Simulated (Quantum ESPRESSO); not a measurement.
# 2H-MoSe2, 1 layer, rectangular cell: a series in strain along the second axis, part 6 of 7

Aim: how the results for 2H-MoSe2, 1 layer, rectangular cell change with strain along the second axis.

Quantum ESPRESSO 7.5; plane-wave DFT, PBE, GBRV ultrasoft pseudopotentials.

So far. Step 6 (Band structure, -4 %): Along this path the valence top lies between Γ and X and the conduction bottom between S and Y. Step 7 (Relaxing the ions, -3 %): The relaxation lowers the energy by 2 meV an atom.

## (9) Relaxation with pw.x, 3 %

The input, m7.relax.in:

```
&control
  prefix = 'm7.relax'
  outdir = './out'
  pseudo_dir = './pseudo'
  nstep = 40
  forc_conv_thr = 0.0003
  calculation = 'relax'
  tstress = .true.
/
&system
  ibrav = 0
  nat = 6
  ntyp = 2
  ecutwfc = 50
  ecutrho = 250
  occupations = 'smearing'
  smearing = 'fd'
  degauss = 0.002
/
&electrons
  conv_thr = 1e-09
  mixing_beta = 0.4
  electron_maxstep = 120
  mixing_mode = 'plain'
/
&ions
/
ATOMIC_SPECIES
  Se  78.9710  se_pbe_v1.uspp.F.UPF
  Mo  95.9500  mo_pbe_v1.uspp.F.UPF
CELL_PARAMETERS angstrom
  3.31832021700000 0.00000000000000 0.00000000000000
  0.00000000000000 5.91991300565000 0.00000000000000
  0.00000000000000 0.00000000000000 18.53106367400000
ATOMIC_POSITIONS crystal
  Se  0.999999999900 0.333334077800 0.409929228600
  Se  0.500000000000 0.833334166800 0.409929240600
  Mo  0.000000000000 -0.000001680600 0.500000000000
  Mo  0.500000000000 0.499998525100 0.500000000000
  Se  0.999999999900 0.333334077800 0.590070771400
  Se  0.500000000000 0.833334166800 0.590070759400
K_POINTS automatic
  10 6 1 0 0 0
```

Command:

```sh
$ OMP_NUM_THREADS=1 mpirun -n 4 pw.x -nk 4 -in m7.relax.in > m7.relax.out
```

The program printed:

```text
[banner, memory and clock lines left out]
Program PWSCF v.7.5 starts
[...]
Message from routine setup:
[...]
number of electrons       =        52.00
     number of Kohn-Sham states=           31
     kinetic-energy cutoff     =      50.0000  Ry
     charge density cutoff     =     250.0000  Ry
[...]
number of k points=    24  Fermi-Dirac smearing, width (Ry)=  0.0020
[...]
Dense  grid:   163983 G-vectors     FFT dimensions: (  32,  60, 180)
[...]
negative rho (up, down):  4.620E-03 0.000E+00
     Starting wfcs are   42 randomized atomic wfcs
[...]
negative rho (up, down):  4.778E-03 0.000E+00
[...]
estimated scf accuracy    <       0.33298247 Ry
[...]
negative rho (up, down):  4.673E-03 0.000E+00
[...]
estimated scf accuracy    <       0.66661990 Ry
[...]
negative rho (up, down):  4.689E-03 0.000E+00
[...]
estimated scf accuracy    <       0.01301235 Ry
[...]
negative rho (up, down):  4.741E-03 0.000E+00
[...]
estimated scf accuracy    <       0.02684049 Ry
[...]
negative rho (up, down):  4.736E-03 0.000E+00
[...]
estimated scf accuracy    <       0.01608959 Ry
[...]
negative rho (up, down):  4.734E-03 0.000E+00
[...]
estimated scf accuracy    <       0.01033299 Ry
[...]
negative rho (up, down):  4.737E-03 0.000E+00
[...]
estimated scf accuracy    <       0.00066518 Ry
[...]
negative rho (up, down):  4.742E-03 0.000E+00
[...]
estimated scf accuracy    <       0.00002851 Ry
[...]
negative rho (up, down):  4.748E-03 0.000E+00
[...]
estimated scf accuracy    <       0.00012336 Ry
[...]
negative rho (up, down):  4.751E-03 0.000E+00
[...]
estimated scf accuracy    <       0.00006928 Ry
[...]
negative rho (up, down):  4.752E-03 0.000E+00
[...]
estimated scf accuracy    <       0.00000041 Ry
[...]
negative rho (up, down):  4.752E-03 0.000E+00
[...]
estimated scf accuracy    <       0.00000030 Ry
[...]
negative rho (up, down):  4.753E-03 0.000E+00
[...]
estimated scf accuracy    <          5.5E-09 Ry
[...]
negative rho (up, down):  4.753E-03 0.000E+00
[...]
estimated scf accuracy    <       0.00000008 Ry
[...]
negative rho (up, down):  4.753E-03 0.000E+00
[...]
estimated scf accuracy    <       0.00000001 Ry
[...]
negative rho (up, down):  4.753E-03 0.000E+00
[...]
the Fermi energy is     0.4553 ev
!    total energy              =    -453.38617318 Ry
     estimated scf accuracy    <          7.9E-10 Ry
     smearing contrib. (-TS)   =      -0.00000000 Ry
     internal energy E=F+TS    =    -453.38617318 Ry
[...]
one-electron contribution =   -1740.68208742 Ry
     hartree contribution      =     872.98129264 Ry
     xc contribution           =    -157.45671334 Ry
     ewald contribution        =     571.77133494 Ry
     convergence has been achieved in  16 iterations
     negative rho (up, down):  4.753E-03 0.000E+00
[...]
Total force =     0.022763     Total SCF correction =     0.000059
[...]
negative rho (up, down):  4.753E-03 0.000E+00
[...]
negative rho (up, down):  4.766E-03 0.000E+00
[...]
negative rho (up, down):  4.764E-03 0.000E+00
[...]
estimated scf accuracy    <       0.00002302 Ry
[...]
negative rho (up, down):  4.762E-03 0.000E+00
[...]
estimated scf accuracy    <       0.00004862 Ry
[...]
negative rho (up, down):  4.760E-03 0.000E+00
[...]
estimated scf accuracy    <       0.00000207 Ry
[...]
negative rho (up, down):  4.759E-03 0.000E+00
[...]
estimated scf accuracy    <       0.00000049 Ry
[...]
negative rho (up, down):  4.759E-03 0.000E+00
[...]
estimated scf accuracy    <       0.00000097 Ry
[...]
negative rho (up, down):  4.759E-03 0.000E+00
[...]
estimated scf accuracy    <       0.00000003 Ry
[...]
negative rho (up, down):  4.759E-03 0.000E+00
[...]
estimated scf accuracy    <       0.00000001 Ry
[...]
negative rho (up, down):  4.759E-03 0.000E+00
[...]
estimated scf accuracy    <          1.7E-09 Ry
[...]
negative rho (up, down):  4.759E-03 0.000E+00
[...]
the Fermi energy is     0.4648 ev
!    total energy              =    -453.38660507 Ry
     estimated scf accuracy    <          1.6E-10 Ry
     smearing contrib. (-TS)   =      -0.00000000 Ry
     internal energy E=F+TS    =    -453.38660507 Ry
[...]
one-electron contribution =   -1743.15039545 Ry
     hartree contribution      =     874.20755353 Ry
     xc contribution           =    -157.47213328 Ry
     ewald contribution        =     573.02837013 Ry
     convergence has been achieved in   9 iterations
     negative rho (up, down):  4.759E-03 0.000E+00
[...]
Total force =     0.015215     Total SCF correction =     0.000024
[...]
negative rho (up, down):  4.759E-03 0.000E+00
[...]
negative rho (up, down):  4.773E-03 0.000E+00
[...]
negative rho (up, down):  4.770E-03 0.000E+00
[...]
estimated scf accuracy    <       0.00002976 Ry
[...]
negative rho (up, down):  4.768E-03 0.000E+00
[...]
estimated scf accuracy    <       0.00006678 Ry
[...]
negative rho (up, down):  4.766E-03 0.000E+00
[...]
estimated scf accuracy    <       0.00000227 Ry
[...]
negative rho (up, down):  4.765E-03 0.000E+00
[...]
estimated scf accuracy    <       0.00000115 Ry
[...]
negative rho (up, down):  4.765E-03 0.000E+00
[...]
estimated scf accuracy    <       0.00000091 Ry
[...]
negative rho (up, down):  4.765E-03 0.000E+00
[...]
estimated scf accuracy    <       0.00000002 Ry
[...]
negative rho (up, down):  4.765E-03 0.000E+00
[...]
estimated scf accuracy    <       0.00000002 Ry
[...]
negative rho (up, down):  4.765E-03 0.000E+00
[...]
estimated scf accuracy    <          3.1E-09 Ry
[...]
negative rho (up, down):  4.765E-03 0.000E+00
[...]
estimated scf accuracy    <          5.1E-10 Ry
[...]
negative rho (up, down):  4.765E-03 0.000E+00
[...]
estimated scf accuracy    <          1.7E-10 Ry
[...]
negative rho (up, down):  4.765E-03 0.000E+00
[...]
the Fermi energy is     0.4742 ev
!    total energy              =    -453.38687838 Ry
     estimated scf accuracy    <          1.2E-12 Ry
     smearing contrib. (-TS)   =      -0.00000000 Ry
     internal energy E=F+TS    =    -453.38687838 Ry
[...]
one-electron contribution =   -1745.90422540 Ry
     hartree contribution      =     875.57614016 Ry
     xc contribution           =    -157.48954923 Ry
     ewald contribution        =     574.43075608 Ry
     convergence has been achieved in  11 iterations
     negative rho (up, down):  4.765E-03 0.000E+00
[...]
Total force =     0.007158     Total SCF correction =     0.000002
[...]
negative rho (up, down):  4.765E-03 0.000E+00
[...]
negative rho (up, down):  4.778E-03 0.000E+00
[...]
negative rho (up, down):  4.775E-03 0.000E+00
[...]
estimated scf accuracy    <       0.00002403 Ry
[...]
negative rho (up, down):  4.772E-03 0.000E+00
[...]
estimated scf accuracy    <       0.00005422 Ry
[...]
negative rho (up, down):  4.770E-03 0.000E+00
[...]
estimated scf accuracy    <       0.00000173 Ry
[...]
negative rho (up, down):  4.770E-03 0.000E+00
[...]
estimated scf accuracy    <       0.00000035 Ry
[...]
negative rho (up, down):  4.769E-03 0.000E+00
[...]
estimated scf accuracy    <       0.00000039 Ry
[...]
negative rho (up, down):  4.769E-03 0.000E+00
[...]
estimated scf accuracy    <       0.00000002 Ry
[...]
negative rho (up, down):  4.769E-03 0.000E+00
[...]
estimated scf accuracy    <          8.1E-09 Ry
[...]
negative rho (up, down):  4.769E-03 0.000E+00
[...]
estimated scf accuracy    <          6.6E-10 Ry
[...]
negative rho (up, down):  4.769E-03 0.000E+00
[...]
estimated scf accuracy    <          2.3E-10 Ry
[...]
negative rho (up, down):  4.769E-03 0.000E+00
[...]
the Fermi energy is     0.4825 ev
!    total energy              =    -453.38695560 Ry
     estimated scf accuracy    <          2.1E-11 Ry
     smearing contrib. (-TS)   =      -0.00000000 Ry
     internal energy E=F+TS    =    -453.38695560 Ry
[...]
one-electron contribution =   -1748.41807810 Ry
     hartree contribution      =     876.82523658 Ry
     xc contribution           =    -157.50561855 Ry
     ewald contribution        =     575.71150447 Ry
     convergence has been achieved in  10 iterations
     negative rho (up, down):  4.769E-03 0.000E+00
[...]
Total force =     0.001183     Total SCF correction =     0.000009
[...]
negative rho (up, down):  4.769E-03 0.000E+00
[...]
negative rho (up, down):  4.769E-03 0.000E+00
[...]
negative rho (up, down):  4.769E-03 0.000E+00
[...]
estimated scf accuracy    <       0.00000004 Ry
[...]
negative rho (up, down):  4.769E-03 0.000E+00
[...]
estimated scf accuracy    <       0.00000003 Ry
[...]
negative rho (up, down):  4.769E-03 0.000E+00
[...]
estimated scf accuracy    <       0.00000002 Ry
[...]
negative rho (up, down):  4.769E-03 0.000E+00
[...]
estimated scf accuracy    <       0.00000002 Ry
[...]
negative rho (up, down):  4.769E-03 0.000E+00
[...]
estimated scf accuracy    <          3.2E-10 Ry
[...]
negative rho (up, down):  4.769E-03 0.000E+00
[...]
estimated scf accuracy    <          4.6E-10 Ry
[...]
negative rho (up, down):  4.769E-03 0.000E+00
[...]
estimated scf accuracy    <          3.7E-11 Ry
[...]
negative rho (up, down):  4.769E-03 0.000E+00
[...]
the Fermi energy is     0.4830 ev
!    total energy              =    -453.38695665 Ry
     estimated scf accuracy    <          5.6E-12 Ry
     smearing contrib. (-TS)   =      -0.00000000 Ry
     internal energy E=F+TS    =    -453.38695665 Ry
[...]
one-electron contribution =   -1748.46178747 Ry
     hartree contribution      =     876.84703934 Ry
     xc contribution           =    -157.50593167 Ry
     ewald contribution        =     575.73372315 Ry
     convergence has been achieved in   8 iterations
     negative rho (up, down):  4.769E-03 0.000E+00
[...]
Total force =     0.000619     Total SCF correction =     0.000005
[...]
negative rho (up, down):  4.769E-03 0.000E+00
[...]
negative rho (up, down):  4.769E-03 0.000E+00
[...]
negative rho (up, down):  4.769E-03 0.000E+00
[...]
estimated scf accuracy    <       0.00000004 Ry
[...]
negative rho (up, down):  4.769E-03 0.000E+00
[...]
estimated scf accuracy    <       0.00000002 Ry
[...]
negative rho (up, down):  4.769E-03 0.000E+00
[...]
estimated scf accuracy    <       0.00000002 Ry
[...]
negative rho (up, down):  4.769E-03 0.000E+00
[...]
estimated scf accuracy    <          5.8E-09 Ry
[...]
negative rho (up, down):  4.769E-03 0.000E+00
[...]
estimated scf accuracy    <          3.5E-10 Ry
[...]
negative rho (up, down):  4.769E-03 0.000E+00
[...]
estimated scf accuracy    <          7.3E-11 Ry
[...]
negative rho (up, down):  4.769E-03 0.000E+00
[...]
the Fermi energy is     0.4835 ev
!    total energy              =    -453.38695705 Ry
     estimated scf accuracy    <          4.4E-12 Ry
     smearing contrib. (-TS)   =      -0.00000000 Ry
     internal energy E=F+TS    =    -453.38695705 Ry
[...]
one-electron contribution =   -1748.52159580 Ry
     hartree contribution      =     876.87674092 Ry
     xc contribution           =    -157.50634729 Ry
     ewald contribution        =     575.76424513 Ry
     convergence has been achieved in   7 iterations
     negative rho (up, down):  4.769E-03 0.000E+00
[...]
Total force =     0.000003     Total SCF correction =     0.000005
[...]
negative rho (up, down):  4.769E-03 0.000E+00
[...]
```

Run time: 7.7 min. Hardware: 4 MPI ranks of Arm Neoverse V1, shared host; peak memory 1.3 GiB; 31 min of CPU time.

The steps of the relaxation:

| step | energy less that of the first step (eV) | largest force (eV/Å) |
| --- | --- | --- |
| 1 | 0.0000 | 0.2735 |
| 2 | -0.0059 | 0.1868 |
| 3 | -0.0096 | 0.0907 |
| 4 | -0.0106 | 0.0170 |
| 5 | -0.0107 | 0.0088 |
| 6 | -0.0107 | 0.0000 |

The atoms that moved most (Å):

| atom | dx | dy | dz | length |
| --- | --- | --- | --- | --- |
| Se1 | 0.000 | -0.003 | 0.017 | 0.018 |
| Se5 | 0.000 | -0.003 | -0.017 | 0.018 |
| Se6 | 0.000 | -0.003 | -0.017 | 0.018 |
| Se2 | 0.000 | -0.003 | 0.017 | 0.018 |
| Mo3 | 0.000 | 0.007 | 0.000 | 0.007 |
| Mo4 | 0.000 | 0.007 | 0.000 | 0.007 |

The relaxation lowers the energy by 2 meV an atom.

This step gave:

- free energy: -6168.6438 eV
- Fermi energy: 0.4835 eV

## (10) Ground state, 3 %

The input, m7.scf.in:

```
&control
  prefix = 'm7.scf'
  outdir = './out'
  pseudo_dir = './pseudo'
  calculation = 'scf'
  tprnfor = .true.
/
&system
  ibrav = 0
  nat = 6
  ntyp = 2
  ecutwfc = 40
  ecutrho = 200
  occupations = 'smearing'
  smearing = 'fd'
  degauss = 0.002
  nbnd = 30
/
&electrons
  conv_thr = 1e-09
  mixing_beta = 0.4
  electron_maxstep = 120
  mixing_mode = 'plain'
/
ATOMIC_SPECIES
  Se  78.9710  se_pbe_v1.uspp.F.UPF
  Mo  95.9500  mo_pbe_v1.uspp.F.UPF
CELL_PARAMETERS angstrom
  3.31832021700000 0.00000000000000 0.00000000000000
  0.00000000000000 5.91991300565000 0.00000000000000
  0.00000000000000 0.00000000000000 18.53106367400000
ATOMIC_POSITIONS crystal
  Se  0.999999999900 0.332756038200 0.410857103200
  Se  0.500000000000 0.832756107000 0.410857106100
  Mo  0.000000000000 0.001154503000 0.500000000000
  Mo  0.500000000000 0.501154540400 0.500000000000
  Se  0.999999999900 0.332756038200 0.589142896800
  Se  0.500000000000 0.832756107000 0.589142893900
K_POINTS automatic
  10 6 1 0 0 0
```

Command:

```sh
$ OMP_NUM_THREADS=1 mpirun -n 4 pw.x -nk 4 -in m7.scf.in > m7.scf.out
```

The program printed:

```text
[banner, memory and clock lines left out]
Program PWSCF v.7.5 starts
[...]
Message from routine setup:
[...]
number of electrons       =        52.00
     number of Kohn-Sham states=           30
     kinetic-energy cutoff     =      40.0000  Ry
     charge density cutoff     =     200.0000  Ry
[...]
number of k points=    24  Fermi-Dirac smearing, width (Ry)=  0.0020
[...]
Dense  grid:   117307 G-vectors     FFT dimensions: (  30,  54, 160)
[...]
negative rho (up, down):  5.021E-03 0.000E+00
     Starting wfcs are   42 randomized atomic wfcs
[...]
negative rho (up, down):  5.172E-03 0.000E+00
[...]
estimated scf accuracy    <       0.32871533 Ry
[...]
negative rho (up, down):  5.081E-03 0.000E+00
[...]
estimated scf accuracy    <       0.58924917 Ry
[...]
negative rho (up, down):  5.076E-03 0.000E+00
[...]
estimated scf accuracy    <       0.01518906 Ry
[...]
negative rho (up, down):  5.126E-03 0.000E+00
[...]
estimated scf accuracy    <       0.04381618 Ry
[...]
negative rho (up, down):  5.118E-03 0.000E+00
[...]
estimated scf accuracy    <       0.00716475 Ry
[...]
negative rho (up, down):  5.121E-03 0.000E+00
[...]
estimated scf accuracy    <       0.00154696 Ry
[...]
negative rho (up, down):  5.118E-03 0.000E+00
[...]
estimated scf accuracy    <       0.00008787 Ry
[...]
negative rho (up, down):  5.118E-03 0.000E+00
[...]
estimated scf accuracy    <       0.00000633 Ry
[...]
negative rho (up, down):  5.121E-03 0.000E+00
[...]
estimated scf accuracy    <       0.00002203 Ry
[...]
negative rho (up, down):  5.122E-03 0.000E+00
[...]
estimated scf accuracy    <       0.00001313 Ry
[...]
negative rho (up, down):  5.122E-03 0.000E+00
[...]
estimated scf accuracy    <       0.00000043 Ry
[...]
negative rho (up, down):  5.123E-03 0.000E+00
[...]
estimated scf accuracy    <       0.00000003 Ry
[...]
negative rho (up, down):  5.123E-03 0.000E+00
[...]
estimated scf accuracy    <       0.00000002 Ry
[...]
negative rho (up, down):  5.123E-03 0.000E+00
[...]
estimated scf accuracy    <          8.7E-09 Ry
[...]
negative rho (up, down):  5.123E-03 0.000E+00
[...]
the Fermi energy is     0.3742 ev
!    total energy              =    -453.38486254 Ry
     estimated scf accuracy    <          9.2E-10 Ry
     smearing contrib. (-TS)   =      -0.00000000 Ry
     internal energy E=F+TS    =    -453.38486254 Ry
[...]
one-electron contribution =   -1748.51837667 Ry
     hartree contribution      =     876.87707471 Ry
     xc contribution           =    -157.50780577 Ry
     ewald contribution        =     575.76424519 Ry
     convergence has been achieved in  15 iterations
     negative rho (up, down):  5.123E-03 0.000E+00
[...]
Total force =     0.000138     Total SCF correction =     0.000066
[...]
```

The job ended after 67 s (4 MPI ranks; peak memory 0.91 GiB; 4.4 min of CPU time).

Read from the output:

```
free energy                          : -6168.6153 eV
Fermi energy                         : 0.3742 eV
valence top, on the run's zero       : -0.2194 eV
conduction bottom, on the run's zero : 1.117 eV
gap by band count                    : 1.337 eV
```

(Part 6 of 7 ends here.)

[Logs are printed without paths, hosts, clocks, repeated set-up lines and the standing remarks that a program may print on its own settings, such as how far it seeks lower states.]

[Hosts, paths, dates, database ids (printed as entryN), source tags and the programs' standing remarks are cut or masked in the printed files.]

[Maps of the electrostatic potential energy from the unnamed code leave out the sawtooth potential of an applied field or a dipole correction, so their vacuum need not be flat; planar profiles and work functions include it.]
